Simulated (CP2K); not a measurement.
# Inner-shell spectrum of methoxyallene, part 2 of 2

Where do the core excitations of methoxyallene lie (O K edge), and which settings decide that?

CP2K 2026.2; core excitations of methoxyallene by linear-response TDDFT with core-valence separation.

So far. Step 4 (GW2X correction, O K edge): Against PBEh(45%) in aug-cc-pVDZ, the leading line moves by +4.64 eV, to 535.61 eV. Step 5 (Another functional, O K edge): Against PBEh(45%) in aug-cc-pVDZ, the leading line moves by -20.44 eV, to 510.53 eV; the strength of O4's goes from 0.0142 to 0.0035, so the two may not be the same state. The next line of O4 over the strength cut lies 1.05 eV higher, against 0.85.

**6. Another basis, O K edge**

Level of this step: core excitations by linear-response TDDFT with core-valence separation, all-electron GAPW, PBEh(45%) (CP2K).

Changed: basis from aug-cc-pVDZ to 6-311G**.

Input file run.inp:

```
&GLOBAL
  PROJECT mol
  RUN_TYPE ENERGY
  PRINT_LEVEL LOW
  PREFERRED_DIAG_LIBRARY SCALAPACK
&END GLOBAL
&FORCE_EVAL
  &DFT
    BASIS_SET_FILE_NAME EMSL_BASIS_SETS
    POTENTIAL_FILE_NAME POTENTIAL
    AUTO_BASIS RI_XAS MEDIUM
    CHARGE 0
    &MGRID
      CUTOFF 300
      REL_CUTOFF 50
      NGRIDS 5
    &END MGRID
    &QS
      METHOD GAPW
    &END QS
    &POISSON
      PERIODIC NONE
      PSOLVER WAVELET
    &END POISSON
    &SCF
      SCF_GUESS ATOMIC
      EPS_SCF 1.0E-07
      MAX_SCF 60
    &END SCF
    &XC
      &XC_FUNCTIONAL
        &HYB_GGA_XC_PBEH
          _BETA 0.45
        &END HYB_GGA_XC_PBEH
      &END XC_FUNCTIONAL
      &HF
        FRACTION 0.45
        &MEMORY
          MAX_MEMORY 4800
        &END MEMORY
      &END HF
    &END XC
    &XAS_TDP
      &DONOR_STATES
        DEFINE_EXCITED BY_INDEX
        ATOM_LIST 4
        STATE_TYPES 1s
        N_SEARCH 5
        LOCALIZE
      &END DONOR_STATES
      TAMM_DANCOFF T
      N_EXCITED 30
      GRID O 150 200
      &KERNEL
        RI_REGION 3
        &XC_FUNCTIONAL
          &HYB_GGA_XC_PBEH
            _BETA 0.45
          &END HYB_GGA_XC_PBEH
        &END XC_FUNCTIONAL
        &EXACT_EXCHANGE
          FRACTION 0.45
        &END EXACT_EXCHANGE
      &END KERNEL
    &END XAS_TDP
    &LOCALIZE
    &END LOCALIZE
  &END DFT
  &SUBSYS
    &CELL
      ABC 14 14 14
      PERIODIC NONE
    &END CELL
    &TOPOLOGY
      &CENTER_COORDINATES
      &END CENTER_COORDINATES
    &END TOPOLOGY
    &COORD
      C     2.012023    0.458233    0.299741
      C     0.997738   -0.363776    0.166750
      C     0.016754   -1.235857    0.038462
      O    -1.319109   -0.964098   -0.175212
      C    -1.635199    0.433524   -0.267188
      H     2.315629    0.844518    1.277887
      H     2.600097    0.793079   -0.560365
      H     0.190769   -2.310997    0.096184
      H    -2.715091    0.488938   -0.438574
      H    -1.370833    0.955230    0.666168
      H    -1.092779    0.901205   -1.103853
    &END COORD
    &KIND C
      BASIS_SET 6-311G**
      POTENTIAL ALL
    &END KIND
    &KIND O
      BASIS_SET 6-311G**
      POTENTIAL ALL
    &END KIND
    &KIND H
      BASIS_SET 6-311G**
      POTENTIAL ALL
    &END KIND
  &END SUBSYS
&END FORCE_EVAL
```

Started as:

```console
$ OMP_NUM_THREADS=2 cp2k.psmp -i run.inp -o run.out
```

Numbers of over 12 decimals in the logs are rounded to 6 here.

What it wrote:

```text
 [... SCF ...]
 Total energy:                                              -230.969555
 [...]
  # Start of calculations for donor state of type 1s for atom   4 of kind O
    The following localized MO(s) have been associated with the donor state(s)
    based on the overlap with the components of a minimal STO basis:
                                             Spin   MO index     overlap(sum)
                                                1          1          0.99911
    The next best overlap for spin 1 is 0.00000 for MO with index    1
    Mulliken population analysis retricted to the associated MO(s) yields:
                                                  Spin  MO index     charge
                                                     1         1      1.000
    Calculations done:
    First singlet XAS excitation energy (eV):                530.451275
  !===========================================================================!
  !     End of TDDFPT driven X-rays absorption spectroscopy calculations      !
  !===========================================================================!
 ENERGY| Total FORCE_EVAL ( QS ) energy [hartree]           -230.969555
```

The job ended after 49 s (2 threads of Arm Neoverse V1, shared host; peak memory 1.6 GiB).

Against PBEh(45%) in aug-cc-pVDZ, the leading line moves by -0.52 eV, to 530.45 eV; the strength of O4's goes from 0.0142 to 0.0168.

```
              atom  energy (eV)  states  strength, one atom
O4 (bonded to 2 C)       530.45       1              0.0168
                         531.29       1              0.0125
                         532.21       1              0.0419
                         533.32       1              0.0056
```

**7. Full TDDFT, O K edge**

Changed: the Tamm–Dancoff approximation dropped. The orbitals of the earlier run with this functional and basis are copied in, so most of the SCF is skipped.

Input file run.inp:

```
&GLOBAL
  PROJECT mol
  RUN_TYPE ENERGY
  PRINT_LEVEL LOW
  PREFERRED_DIAG_LIBRARY SCALAPACK
&END GLOBAL
&FORCE_EVAL
  &DFT
    BASIS_SET_FILE_NAME EMSL_BASIS_SETS
    POTENTIAL_FILE_NAME POTENTIAL
    AUTO_BASIS RI_XAS MEDIUM
    CHARGE 0
    &MGRID
      CUTOFF 300
      REL_CUTOFF 50
      NGRIDS 5
    &END MGRID
    &QS
      METHOD GAPW
    &END QS
    &POISSON
      PERIODIC NONE
      PSOLVER WAVELET
    &END POISSON
    &SCF
      SCF_GUESS RESTART
      EPS_SCF 1.0E-07
      MAX_SCF 60
    &END SCF
    &XC
      &XC_FUNCTIONAL
        &HYB_GGA_XC_PBEH
          _BETA 0.45
        &END HYB_GGA_XC_PBEH
      &END XC_FUNCTIONAL
      &HF
        FRACTION 0.45
        &MEMORY
          MAX_MEMORY 4800
        &END MEMORY
      &END HF
    &END XC
    &XAS_TDP
      &DONOR_STATES
        DEFINE_EXCITED BY_INDEX
        ATOM_LIST 4
        STATE_TYPES 1s
        N_SEARCH 5
        LOCALIZE
      &END DONOR_STATES
      TAMM_DANCOFF F
      N_EXCITED 30
      GRID O 150 200
      &KERNEL
        RI_REGION 3
        &XC_FUNCTIONAL
          &HYB_GGA_XC_PBEH
            _BETA 0.45
          &END HYB_GGA_XC_PBEH
        &END XC_FUNCTIONAL
        &EXACT_EXCHANGE
          FRACTION 0.45
        &END EXACT_EXCHANGE
      &END KERNEL
    &END XAS_TDP
    &LOCALIZE
    &END LOCALIZE
  &END DFT
  &SUBSYS
    &CELL
      ABC 14 14 14
      PERIODIC NONE
    &END CELL
    &TOPOLOGY
      &CENTER_COORDINATES
      &END CENTER_COORDINATES
    &END TOPOLOGY
    &COORD
      C     2.012023    0.458233    0.299741
      C     0.997738   -0.363776    0.166750
      C     0.016754   -1.235857    0.038462
      O    -1.319109   -0.964098   -0.175212
      C    -1.635199    0.433524   -0.267188
      H     2.315629    0.844518    1.277887
      H     2.600097    0.793079   -0.560365
      H     0.190769   -2.310997    0.096184
      H    -2.715091    0.488938   -0.438574
      H    -1.370833    0.955230    0.666168
      H    -1.092779    0.901205   -1.103853
    &END COORD
    &KIND C
      BASIS_SET aug-cc-pVDZ
      POTENTIAL ALL
    &END KIND
    &KIND O
      BASIS_SET aug-cc-pVDZ
      POTENTIAL ALL
    &END KIND
    &KIND H
      BASIS_SET aug-cc-pVDZ
      POTENTIAL ALL
    &END KIND
  &END SUBSYS
&END FORCE_EVAL
```

What it wrote:

```text
 [... SCF ...]
 Total energy:                                              -230.943199
 [...]
  # Start of calculations for donor state of type 1s for atom   4 of kind O
    The following localized MO(s) have been associated with the donor state(s)
    based on the overlap with the components of a minimal STO basis:
                                             Spin   MO index     overlap(sum)
                                                1          1          0.99628
    The next best overlap for spin 1 is 0.00000 for MO with index    1
    Mulliken population analysis retricted to the associated MO(s) yields:
                                                  Spin  MO index     charge
                                                     1         1      0.996
    Calculations done:
    First singlet XAS excitation energy (eV):                530.964005
  !===========================================================================!
  !     End of TDDFPT driven X-rays absorption spectroscopy calculations      !
  !===========================================================================!
 ENERGY| Total FORCE_EVAL ( QS ) energy [hartree]           -230.943199
```

It took 19 s on 2 threads; peak memory 1.9 GiB.

Against PBEh(45%) in aug-cc-pVDZ, the leading line moves by -0.01 eV, to 530.96 eV.

**8. The O K edge level by level**

```
           level  exact exchange (%)  O4 (eV)
             PBE                   0   510.53
       PBEh(45%)                  45   530.97
PBEh(45%) + GW2X                  45   535.61
```

Leading lines.

**9. Summary of results**

| Item | Value |
| --- | --- |
| O 1s ionisation energy, PBEh(45%) + GW2X | O4 538.59 eV |
| O K edge, leading lines, PBEh(45%) + GW2X | O4 535.61 eV |

What this shows: At the O K edge the leading line of O4 moves from 510.5 eV (PBE) to 531.0 eV (PBEh(45%)); with GW2X it lies at 535.6 eV (PBEh(45%)). Lines are vertical, at one geometry, with no vibrational structure. GW2X ionisation energies and lines can be off by 1 to 2 eV either way, and a good line position may hide errors that cancel. These values hold no scalar relativity, about 0.4 eV for O 1s. Rydberg lines, and the discretised continuum above threshold, depend on the basis and the box.

[Banner, clock and machine lines of the logs are left out without a mark of their own.]

[Logs are printed without paths, hosts, clocks, repeated set-up lines and the standing remarks that a program may print on its own settings, such as how far it seeks lower states.]

[Hosts, paths, dates, database ids (printed as entryN), source tags and the programs' standing remarks are cut or masked in the printed files.]
